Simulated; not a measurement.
# HfTeS monolayer, Janus under biaxial strain in the plane of the sheet, part 2 of 3

Wanted: the shifts of the zone-centre modes of HfTeS monolayer, Janus with strain.

DFT PBEsol, scalar-relativistic, plane waves, PAW; PAW set soft_1.

So far: Starting point; A rough relaxation first; Relaxation.

### Step 4. Tight relaxation

Phonons need small forces and stress, so the relaxation is finished with tight tolerances on 15×15×1 k points.

input.yaml reads:

```yaml
crystal:
  lattice:
    - [3.732824829, 0.0, 0.0]
    - [-1.8664124145, 3.2327211298, 0.0]
    - [0.0, 0.0, 30.0]
  atoms:
    - { symbol: Hf, position: [0.0, 0.0, 0.3389322641] }
    - { symbol: S, position: [0.3333333333, 0.6666666667, 0.3823051481] }
    - { symbol: Te, position: [0.6666666667, 0.3333333333, 0.2754292544] }
  periodic: [true, true, false]
kpoints:
  mp_grid: { grid: [15, 15, 1] }
hamiltonian:
  xc: pbesol
  pseudopotentials: { kind: paw, paw: { folder: soft_1 }, xc_functional: pbe }
scf:
  occupations: { method: methfessel_paxton, width: 0.2 }
output:
  forces: true
  stress: true
  eigenvalues: true
  write_density: true
  write_potential: true
  elf: true
  volumetric_format: npy
relax:
  adjacent_minimum: "off"
  f_tol: 0.001
  max_steps: 60
  cell: { stress_2d_tol: 0.002 }
```

The run is started by

```bash
$ dft run input.yaml --threads 8 --pin off --max-ram 16384MiB --backend cpu --events-out ev --progress --plain --runs-dir out
```

Numbers of over 12 decimals in the logs are rounded to 6 here.

The log of the run:

```text
[...]
Crystal: 3 atoms, lattice volume = 362.015 Å³
Basis set: ecut = 420 eV, 7109 PW (Γ), exchange–correlation on 50×50×432 points (8 copies of the dense FFT grid, shifted against one another)
Bands: 29, of which v1, the nominal top of the filled ones, is band 24 counted from 1 (23 counted from 0)
Symmetry: 6 space group operations
[...]
k-points: 27 of 225 (time reversal used)
[...]
--- Relaxed structure (4 steps of the walk, 4 accepted, 1 SCFs on fresh bases) ---
[...]
cell:  # Å, volume = 362.3206 Å³
    - [3.734398, 0, 0]
    - [-1.867199, 3.234083, 0]
    - [0, 0, 30.0]
  atoms:
    - { symbol: Hf, position: [0, 0, 0.338923] }
    - { symbol: S, position: [0.333333, 0.666667, 0.382268] }
    - { symbol: Te, position: [0.666667, 0.333333, 0.275475] }
[key lines of the parts left out:]
SCF converged after 10 iterations
Free energy (F): -23388.806086 eV
Fermi energy:    -4.714886 eV
P = ½ c Tr σ = 0.0014 N/m
```

It took 27 s on 8 threads of Arm Neoverse V1, shared host; peak memory 1 GiB.

Little changed from the start: no atom moved by 0.005 Å and no cell edge by 0.1 %.

Numbers from this step:

```
area per atom : 4.026 Å²
```

Electrostatic potential energy in the ac plane at fractional y = 0.333, with atoms of Te within 0.2 Å of it. With pseudopotentials it is smooth inside the atoms' cores, unlike the true potential.

Values in eV, 24 rows by 14 columns, each cell a mean:
```
  0   0   0   0   0   0   0   0   0   0   0   0   0   0
  0   0   0   0   0   0   0   0   0   0   0   0   0   0
  0   0   0   0   0   0   0   0   0   0   0   0   0   0
  0   0   0   0   0   0   0   0   0   0   0   0   0   0
  0   0   0   0   0   0   0   0   0   0   0   0   0   0
  0   0   0   0   0   0   0   0   0   0   0   0   0   0
  0   0   0   0   0   0   0   0   0   0   0   0   0   0
  0   0   0   0   0   0   0   0   0   0   0   0   0   0
  0   0   0   0   0   0   0   0   0   0   0   0   0   0
  0   0   0   0   0   0   0   0   0   0   0   0   0   0
  0   0   0   0   0   0   0   0   0   0   0   0   0   0
  0   0   0   0   0   0   0   0   0   0   0   0   0   0
  0   0   0   0   0   0   0   0   0   0   0   0   0   0
  0   0   0   0   0   0   0   0   0   0   0   0   0   0
 -4  -5  -6  -6  -5  -3  -2  -1  -1  -1  -1  -1  -2  -2
-10 -12 -13 -12 -10  -8  -5  -4  -3  -2  -3  -3  -5  -6
 -7  -7  -8  -7  -7  -7  -9 -10 -11 -10 -11 -10 -10  -8
 -6  -3  -2  -2  -4 -10 -14 -15  -9  -6  -7 -14 -14 -13
 -1  -1   0  -1  -1  -1  -3  -4  -5  -6  -5  -4  -3  -2
  0   0   0   0   0   0   0   0   0   0   0   0   0   0
  0   0   0   0   0   0   0   0   0   0   0   0   0   0
  0   0   0   0   0   0   0   0   0   0   0   0   0   0
  0   0   0   0   0   0   0   0   0   0   0   0   0   0
  0   0   0   0   0   0   0   0   0   0   0   0   0   0
```
Columns run along a (3.7 Å; values clipped at the 3rd and 97th percentile), rows up along c (30.0 Å). Atoms in or near the plane, at fractional coordinates: Te at (0.67, 0.28).

ELF in the ac plane at fractional y = 0.333, with atoms of Te within 0.2 Å of it. It is the smooth field of the valence electrons, not physical close to the nuclei.

Values, 24 rows by 14 columns, each cell a mean:
```
0.00 0.00 0.00 0.00 0.00 0.00 0.00 0.00 0.00 0.00 0.00 0.00 0.00 0.00
0.00 0.00 0.00 0.00 0.00 0.00 0.00 0.00 0.00 0.00 0.00 0.00 0.00 0.00
0.00 0.00 0.00 0.00 0.00 0.00 0.00 0.00 0.00 0.00 0.00 0.00 0.00 0.00
0.00 0.00 0.00 0.00 0.00 0.00 0.00 0.00 0.00 0.00 0.00 0.00 0.00 0.00
0.00 0.00 0.00 0.00 0.00 0.00 0.00 0.00 0.00 0.00 0.00 0.00 0.00 0.00
0.00 0.00 0.00 0.00 0.00 0.00 0.00 0.00 0.00 0.00 0.00 0.00 0.00 0.00
0.00 0.00 0.00 0.00 0.00 0.00 0.00 0.00 0.00 0.00 0.00 0.00 0.00 0.00
0.00 0.00 0.00 0.00 0.00 0.00 0.00 0.00 0.00 0.00 0.00 0.00 0.00 0.00
0.00 0.00 0.00 0.00 0.00 0.00 0.00 0.00 0.00 0.00 0.00 0.00 0.00 0.00
0.00 0.00 0.00 0.00 0.00 0.00 0.00 0.00 0.00 0.00 0.00 0.00 0.00 0.00
0.00 0.00 0.00 0.00 0.00 0.00 0.00 0.00 0.00 0.00 0.00 0.00 0.00 0.00
0.00 0.00 0.00 0.00 0.00 0.00 0.00 0.00 0.00 0.00 0.00 0.00 0.00 0.00
0.01 0.01 0.01 0.01 0.01 0.00 0.00 0.00 0.00 0.00 0.00 0.00 0.00 0.00
0.20 0.28 0.32 0.30 0.24 0.14 0.06 0.02 0.01 0.00 0.00 0.01 0.04 0.10
0.66 0.74 0.77 0.76 0.69 0.54 0.32 0.14 0.05 0.02 0.03 0.08 0.23 0.45
0.24 0.28 0.30 0.29 0.25 0.22 0.19 0.18 0.18 0.18 0.18 0.17 0.18 0.20
0.38 0.24 0.16 0.20 0.32 0.46 0.53 0.51 0.45 0.42 0.43 0.49 0.52 0.50
0.58 0.36 0.19 0.28 0.51 0.61 0.51 0.35 0.19 0.14 0.15 0.28 0.45 0.58
0.31 0.11 0.03 0.06 0.22 0.48 0.66 0.73 0.75 0.75 0.75 0.74 0.69 0.58
0.02 0.01 0.00 0.00 0.01 0.05 0.12 0.18 0.24 0.26 0.25 0.21 0.14 0.07
0.00 0.00 0.00 0.00 0.00 0.00 0.00 0.00 0.01 0.01 0.01 0.00 0.00 0.00
0.00 0.00 0.00 0.00 0.00 0.00 0.00 0.00 0.00 0.00 0.00 0.00 0.00 0.00
0.00 0.00 0.00 0.00 0.00 0.00 0.00 0.00 0.00 0.00 0.00 0.00 0.00 0.00
0.00 0.00 0.00 0.00 0.00 0.00 0.00 0.00 0.00 0.00 0.00 0.00 0.00 0.00
```
Columns run along a (3.7 Å), rows up along c (30.0 Å). Atoms in or near the plane, at fractional coordinates: Te at (0.67, 0.28).

Valence density in the ac plane at fractional y = 0.333, with atoms of Te within 0.2 Å of it. It is the smooth field of the valence electrons, not physical close to the nuclei.

Ten steps, logarithmic in the rise over the least value, from '0' (0 e/Å³) to '9' (10 e/Å³), each cell a mean:
```
00000000000000
00000000000000
00000000000000
00000000000000
00000000000000
00000000000000
00000000000000
00000000000000
00000000000000
00000000000000
00000000000000
00000000000000
00000000000000
00000000000000
22332210000011
23333211111112
22222234565433
21112347999753
00000011222211
00000000000000
00000000000000
00000000000000
00000000000000
00000000000000
```
Columns run along a (3.7 Å), rows up along c (30.0 Å). Atoms in or near the plane, at fractional coordinates: Te at (0.67, 0.28).

The largest force component left is 0.42 meV/Å, within the tolerances set.

### Step 5. Zone-centre response at rest

Phonons follow from the second derivative of the energy, found here by linear response.

The modes at rest are the reference of the series.

input.yaml, the sections that differ from step 4:

```yaml
crystal:
  lattice:
    - [3.7343976054, 0.0, 0.0]
    - [-1.8671988027, 3.2340831941, 0.0]
    - [0.0, 0.0, 30.0]
  atoms:
    - { symbol: Hf, position: [0.0, 0.0, 0.3389234402] }
    - { symbol: S, position: [0.3333333333, 0.6666666667, 0.3822679154] }
    - { symbol: Te, position: [0.6666666667, 0.3333333333, 0.275475311] }
  periodic: [true, true, false]
output:
  eigenvalues: true
phonons:
  method: dfpt
# kpoints, hamiltonian, scf: as in step 4
# relax: removed
```

The log of the run:

```text
[...]
Crystal: 3 atoms, lattice volume = 362.321 Å³
Basis set: ecut = 420 eV, 7121 PW (Γ), exchange–correlation on 50×50×432 points (8 copies of the dense FFT grid, shifted against one another)
Bands: 29, of which v1, the nominal top of the filled ones, is band 24 counted from 1 (23 counted from 0)
Symmetry: 6 space group operations
k-points: 64 of 225 (irreducible under 2 space group operations, time reversal used)
[...]
SCF iter   1: F=—  HF=-23389.327492 eV  |F-HF|=—  |Δ(HF+E_count)|=         —  Δρ=1.77e-2  dr2=1.75e0  ethr=3.10e-3  ⟨swp⟩=13.2  Hψ=12784  notcnv=0
[...]
SCF iter  13: F=-23388.806086 eV  HF=-23388.806086 eV  |F-HF|=2.04e-10  |Δ(HF+E_count)|=   1.45e-9  S|Δr|=    0.00e0  Δρ=2.44e-8  dr2=2.05e-12  ethr=1.00e-12  ⟨swp⟩=15.3  Hψ=14236  notcnv=0
SCF 1 converged in 13 iterations: F = -23388.806086 eV  dr2 = 2.05e-12
[...]
DFPT response loops at Γ: preconditioner auto → none (partly filled bands, converged f_vac=0.769); β = 0.50; Broyden in place of MSR1
SCF converged after 13 iterations
[...]
Free energy (F): -23388.806086 eV
[...]
Internal energy: -23388.806658 eV  (E = F + TS)
E sigma→0 (E₀):  -23388.806229 eV
Entropy (-TS):   0.000572 eV (0.191 meV/atom)
Fermi energy:    -4.714887 eV
Step filling:    the computed levels leave a gap of 0.0000 eV = 0.0 smearing widths at the electron count; against every level under it full and every level over it empty, smearing changes F+E_penalty+E_count by -2.168 meV and its σ→0 estimate by -2.311 meV
[...]
--- Band table (eV; the first three rows and the last of 64) ---
  k-point 0: bands = [... 20 lower, -8.4387, -6.9049, -4.4124, -4.4124, -3.9215, -3.9215, -3.2632, -1.3242, ... 1 higher]
  k-point 1: bands = [... 20 lower, -8.4226, -6.7954, -4.9976, -4.7098, -3.8221, -3.6070, -3.0787, -1.1884, ... 1 higher]
  k-point 2: bands = [... 20 lower, -8.3814, -6.6312, -5.9027, -5.1083, -3.9290, -3.1700, -2.8292, -1.2232, ... 1 higher]
  k-point 63: bands = [... 20 lower, -8.5986, -8.0784, -7.1611, -6.7661, -3.8300, -2.8763, -2.0172, -1.0077, ... 1 higher]
--- Phonons (Γ-DFPT): 6 representative perturbations + reference, on 64 of 225 k-points (Σ response iterations 31) ---
  k mesh reduced under 2 symmetry operations, with k and −k counted as one. Each operation leaves every solved perturbation unchanged. A smaller set is not used because it would not reduce the number of displacements times k-points to solve
  ASR residual: 6.223e-5 → 0.000e0 eV/Å²; symmetrization residual: 1.582e-5 eV/Å²
  ASR residual per site (eV/Å²): 6.22e-5 2.51e-5 2.40e-6
  Γ frequencies (cm⁻¹): 0.00 0.00 0.00 91.20 91.20 178.43 229.98 229.98 292.67
  non-analytic LO–TO correction: not included (Born effective charges unavailable; polar crystals: no LO–TO splitting at Γ)
```

It took 1.7 min on 8 threads; peak memory 2.6 GiB; 13 min of CPU time.

Numbers from this step:

- sum-rule residual before enforcement: 6.22e-5 eV/Å²
- point group: 3m
- highest optical mode at the zone centre (no LO-TO term): 292.7 cm⁻¹
- lowest optical zone-centre mode: 91.2 cm⁻¹

Patterns of degenerate modes are one choice out of their space. The modes at Γ (shares of kinetic energy by element, %):

| mode | frequency (cm⁻¹) | symmetry | Hf % | S % | Te % |
| --- | --- | --- | --- | --- | --- |
| 1 | 0.0 | acoustic | 53 | 9 | 38 |
| 2 | 0.0 | acoustic | 53 | 9 | 38 |
| 3 | 0.0 | acoustic | 53 | 9 | 38 |
| 4 | 91.2 | E | 39 | 1 | 61 |
| 5 | 91.2 | E | 39 | 1 | 61 |
| 6 | 178.4 | A1 | 30 | 8 | 62 |
| 7 | 230.0 | E | 8 | 90 | 2 |
| 8 | 230.0 | E | 8 | 90 | 2 |
| 9 | 292.7 | A1 | 17 | 83 | 0 |

Displacements in mode 4 (91.2 cm⁻¹), the largest set to 1:
```
Hf1  0.00 -0.68  0.00
S2   0.00 -0.22  0.00
Te3  0.00  1.00  0.00
```

Displacements in mode 9 (292.7 cm⁻¹), the largest set to 1:
```
Hf1  0.00  0.00 -0.19
S2   0.00  0.00  1.00
Te3  0.00  0.00  0.02
```

Before it was imposed, the acoustic sum rule was missed by 6.2e-5 eV/Å². Small misses are needed for a sound result but don't prove that mesh and cutoff are converged. The lowest optical mode is real, 91.2 cm⁻¹.

### Step 6. Relaxation of a member: biaxial strain of +5 % in the plane of the sheet

The cell takes a biaxial strain of +5 % in the plane of the sheet. The cell is held, and the atoms relax in it.

input.yaml, the sections that differ from step 5:

```yaml
crystal:
  lattice:
    - [3.9211174856, 0.0, 0.0]
    - [-1.9605587428, 3.3957873538, 0.0]
    - [0.0, 0.0, 30.0]
  atoms:
    - { symbol: Hf, position: [0.0, 0.0, 0.3391140788] }
    - { symbol: S, position: [0.3333333333, 0.6666666667, 0.3796867813] }
    - { symbol: Te, position: [0.6666666667, 0.3333333333, 0.2778658064] }
  periodic: [true, true, false]
output:
  forces: true
  stress: true
  eigenvalues: true
relax:
  adjacent_minimum: "off"
  f_tol: 0.001
  max_steps: 60
# kpoints, hamiltonian, scf: as in step 5
# phonons: removed
```

The log of the run:

```text
[...]
--- Relaxed structure (5 steps of the walk, 4 accepted, 0 SCFs on fresh bases) ---
  F+E_penalty+E_count = -23388.68312011 eV   max|allowed force component| = 7.806e-6 eV/Å
  cell:  # Å, volume = 399.4584 Å³
    - [3.921117, 0.0, 0.0]
    - [-1.960559, 3.395787, 0.0]
    - [0.0, 0.0, 30.0]
  atoms:
    - { symbol: Hf, position: [0, 0, 0.339179] }
    - { symbol: S, position: [0.333333, 0.666667, 0.379054] }
    - { symbol: Te, position: [0.666667, 0.333333, 0.278434] }
[key lines of the parts left out:]
SCF converged after 5 iterations
Free energy (F): -23388.683120 eV
Fermi energy:    -4.664392 eV
P = ½ c Tr σ = -3.0816 N/m
```

The job ended after 22 s (8 threads; peak memory 1.1 GiB).

The steps of the relaxation:

| step | energy less that of the first step (eV) | largest force component (eV/Å) |
| --- | --- | --- |
| 1 | 0.0000 | 0.1634 |
| 2 | 0.0035 | 0.2964 |
| 3 | -0.0029 | 0.0063 |
| 4 | -0.0029 | 0.0017 |
| 5 | -0.0029 | 0.0000 |

Relaxation step 2 was tried and not accepted.

Forces are held to the 6 operations that the run works with; a distortion that breaks them can't arise in this run.

The atoms that moved most (Å):

| atom | dx | dy | dz | length |
| --- | --- | --- | --- | --- |
| S2 | 0.000 | 0.000 | -0.019 | 0.019 |
| Te3 | 0.000 | 0.000 | 0.017 | 0.017 |

Final coordinates:

```xyz
3
Lattice="3.9211 0.0000 0.0000 -1.9606 3.3958 0.0000 0.0000 0.0000 30.0000" Properties=species:S:1:pos:R:3
Hf    0.0000    0.0000   10.1754
S     0.0000    2.2639   11.3716
Te    1.9606    1.1319    8.3530
```

Numbers from this step:

```yaml
gap_on_the_k_mesh: 0.3468 eV
area_per_atom: 4.438 Å²
```

The largest force component left is 0.010 meV/Å.

### Step 7. Zone-centre modes of the member: biaxial strain of +5 % in the plane of the sheet

The zone-centre modes follow for biaxial strain of +5 % in the plane of the sheet.

input.yaml, the sections that differ from step 6:

```yaml
crystal:
  lattice:
    - [3.9211174856, 0.0, 0.0]
    - [-1.9605587428, 3.3957873538, 0.0]
    - [0.0, 0.0, 30.0]
  atoms:
    - { symbol: Hf, position: [0.0, 0.0, 0.339178594] }
    - { symbol: S, position: [0.3333333333, 0.6666666667, 0.3790537534] }
    - { symbol: Te, position: [0.6666666667, 0.3333333333, 0.2784343191] }
  periodic: [true, true, false]
scf:
  occupations: { method: fixed }
output:
  eigenvalues: true
phonons:
  method: dfpt
# kpoints, hamiltonian: as in step 6
# relax: removed
```

The log of the run:

```text
[...]
Crystal: 3 atoms, lattice volume = 399.458 Å³
Basis set: ecut = 420 eV, 7913 PW (Γ), exchange–correlation on 54×54×432 points (8 copies of the dense FFT grid, shifted against one another)
Bands: 29, of which v1, the nominal top of the filled ones, is band 24 counted from 1 (23 counted from 0)
Symmetry: 6 space group operations
k-points: 64 of 225 (irreducible under 2 space group operations, time reversal used)
[...]
SCF iter   1: F=—  HF=-23389.317021 eV  |F-HF|=—  |Δ(HF+E_count)|=         —  Δρ=1.81e-2  dr2=2.22e0  ethr=3.10e-3  ⟨swp⟩=7.0  Hψ=8617  notcnv=0  defer=173
[...]
SCF iter  14: F=-23388.684946 eV  HF=-23388.684946 eV  |F-HF|=1.53e-10  |Δ(HF+E_count)|=  8.37e-11  Δρ=6.17e-8  dr2=7.36e-11  ethr=1.00e-12  ⟨swp⟩=8.3  Hψ=12173  notcnv=0
SCF 1 converged in 14 iterations: F = -23388.684946 eV  dr2 = 7.36e-11
[...]
DFPT response loops at Γ: preconditioner auto → none (the input reference at scf.mixing.eps_inf says where Resta's filter doesn't serve); β = 0.50; Broyden in place of MSR1
SCF converged after 14 iterations
Free energy (F): -23388.684946 eV
[...]
Internal energy: -23388.684946 eV  (E = F + TS)
E sigma→0 (E₀):  -23388.684946 eV
Fermi energy:    -4.911777 eV
[...]
--- Band table (eV; the first three rows and the last of 64) ---
  k-point 0: bands = [... 20 lower, -8.7858, -6.5978, -4.9118, -4.9118, -4.1991, -4.1991, -3.2881, -1.6540, ... 1 higher]
  k-point 1: bands = [... 20 lower, -8.7668, -6.5149, -5.3859, -5.1356, -4.1115, -3.9586, -3.1143, -1.5611, ... 1 higher]
  k-point 2: bands = [... 20 lower, -8.7154, -6.4296, -6.1187, -5.4917, -4.1481, -3.5646, -2.8536, -1.5643, ... 1 higher]
  k-point 63: bands = [... 20 lower, -8.6646, -7.9082, -7.1078, -6.6304, -3.9551, -3.0331, -2.7337, -1.3404, ... 1 higher]
[...]
ASR residual: 1.526e-4 → 0.000e0 eV/Å²; symmetrization residual: 1.630e-5 eV/Å²
  ASR residual per site (eV/Å²): 2.88e-5 1.53e-4 1.30e-4
  Γ frequencies (cm⁻¹): 0.00 0.00 0.00 87.77 87.77 172.23 215.22 215.22 259.18
[...]
```

Run time: 1.7 min. Hardware: 8 threads; peak memory 2.7 GiB; 13 min of CPU time.

This step gave:

* gap on the k-mesh: 0.3470 eV
* sum-rule residual before enforcement: 1.53e-4 eV/Å²
* highest optical mode at the zone centre (no LO-TO term): 259.2 cm⁻¹
* lowest optical zone-centre mode: 87.77 cm⁻¹

Patterns of degenerate modes are one choice out of their space. Modes at Γ, with each element's share of the kinetic energy:

| mode | frequency (cm⁻¹) | symmetry | Hf % | S % | Te % |
| --- | --- | --- | --- | --- | --- |
| 1 | 0.0 | acoustic | 53 | 9 | 38 |
| 2 | 0.0 | acoustic | 53 | 9 | 38 |
| 3 | 0.0 | acoustic | 53 | 9 | 38 |
| 4 | 87.8 | E | 41 | 0 | 59 |
| 5 | 87.8 | E | 41 | 0 | 59 |
| 6 | 172.2 | A1 | 31 | 6 | 62 |
| 7 | 215.2 | E | 6 | 91 | 4 |
| 8 | 215.2 | E | 6 | 91 | 4 |
| 9 | 259.2 | A1 | 16 | 84 | 0 |

The lowest optical mode is real, 87.8 cm⁻¹, and the highest lies at 259.2 cm⁻¹.

For the highest optical mode at the zone centre (no LO-TO term), step 5 gave 293 cm⁻¹; this run, with occupations fixed and strain 5 %, gives 259 cm⁻¹ (-11 %).

### Step 8. A member of the series: biaxial strain of -3 % in the plane of the sheet

The cell takes a biaxial strain of -3 % in the plane of the sheet. The cell is held, and the atoms relax in it.

input.yaml, the sections that differ from step 7:

```yaml
crystal:
  lattice:
    - [3.6223656772, 0.0, 0.0]
    - [-1.8111828386, 3.1370606982, 0.0]
    - [0.0, 0.0, 30.0]
  atoms:
    - { symbol: Hf, position: [0.0, 0.0, 0.3388495127] }
    - { symbol: S, position: [0.3333333333, 0.6666666667, 0.3835537213] }
    - { symbol: Te, position: [0.6666666667, 0.3333333333, 0.2742634326] }
  periodic: [true, true, false]
scf:
  occupations: { method: methfessel_paxton, width: 0.2 }
output:
  forces: true
  stress: true
  eigenvalues: true
relax:
  adjacent_minimum: "off"
  f_tol: 0.001
  max_steps: 60
# kpoints, hamiltonian: as in step 7
# phonons: removed
```

The log of the run:

```text
[...]
Crystal: 3 atoms, lattice volume = 340.907 Å³
Basis set: ecut = 420 eV, 6593 PW (Γ), exchange–correlation on 50×50×432 points (8 copies of the dense FFT grid, shifted against one another)
Bands: 29, of which v1, the nominal top of the filled ones, is band 24 counted from 1 (23 counted from 0)
Symmetry: 6 space group operations
[...]
--- Relaxed structure (5 steps of the walk, 4 accepted, 0 SCFs on fresh bases) ---
  F+E_penalty+E_count = -23388.75756569 eV   max|allowed force component| = 8.764e-5 eV/Å
  cell:  # Å, volume = 340.9074 Å³
    - [3.622366, 0.0, 0.0]
    - [-1.811183, 3.137061, 0.0]
    - [0.0, 0.0, 30.0]
  atoms:
    - { symbol: Hf, position: [0, 0, 0.338828] }
    - { symbol: S, position: [0.333333, 0.666667, 0.384213] }
    - { symbol: Te, position: [0.666667, 0.333333, 0.273626] }
[key lines of the parts left out:]
SCF converged after 5 iterations
Free energy (F): -23388.757566 eV
Fermi energy:    -4.704658 eV
P = ½ c Tr σ = 2.2300 N/m
```

Wall time 21 s (8 threads); peak memory 1 GiB.

(Part 2 of 3 ends here.)

[Logs are printed without paths, hosts, clocks, repeated set-up lines and the standing remarks that a program may print on its own settings, such as how far it seeks lower states.]

[Hosts, paths, dates, database ids (printed as entryN), source tags and the programs' standing remarks are cut or masked in the printed files.]
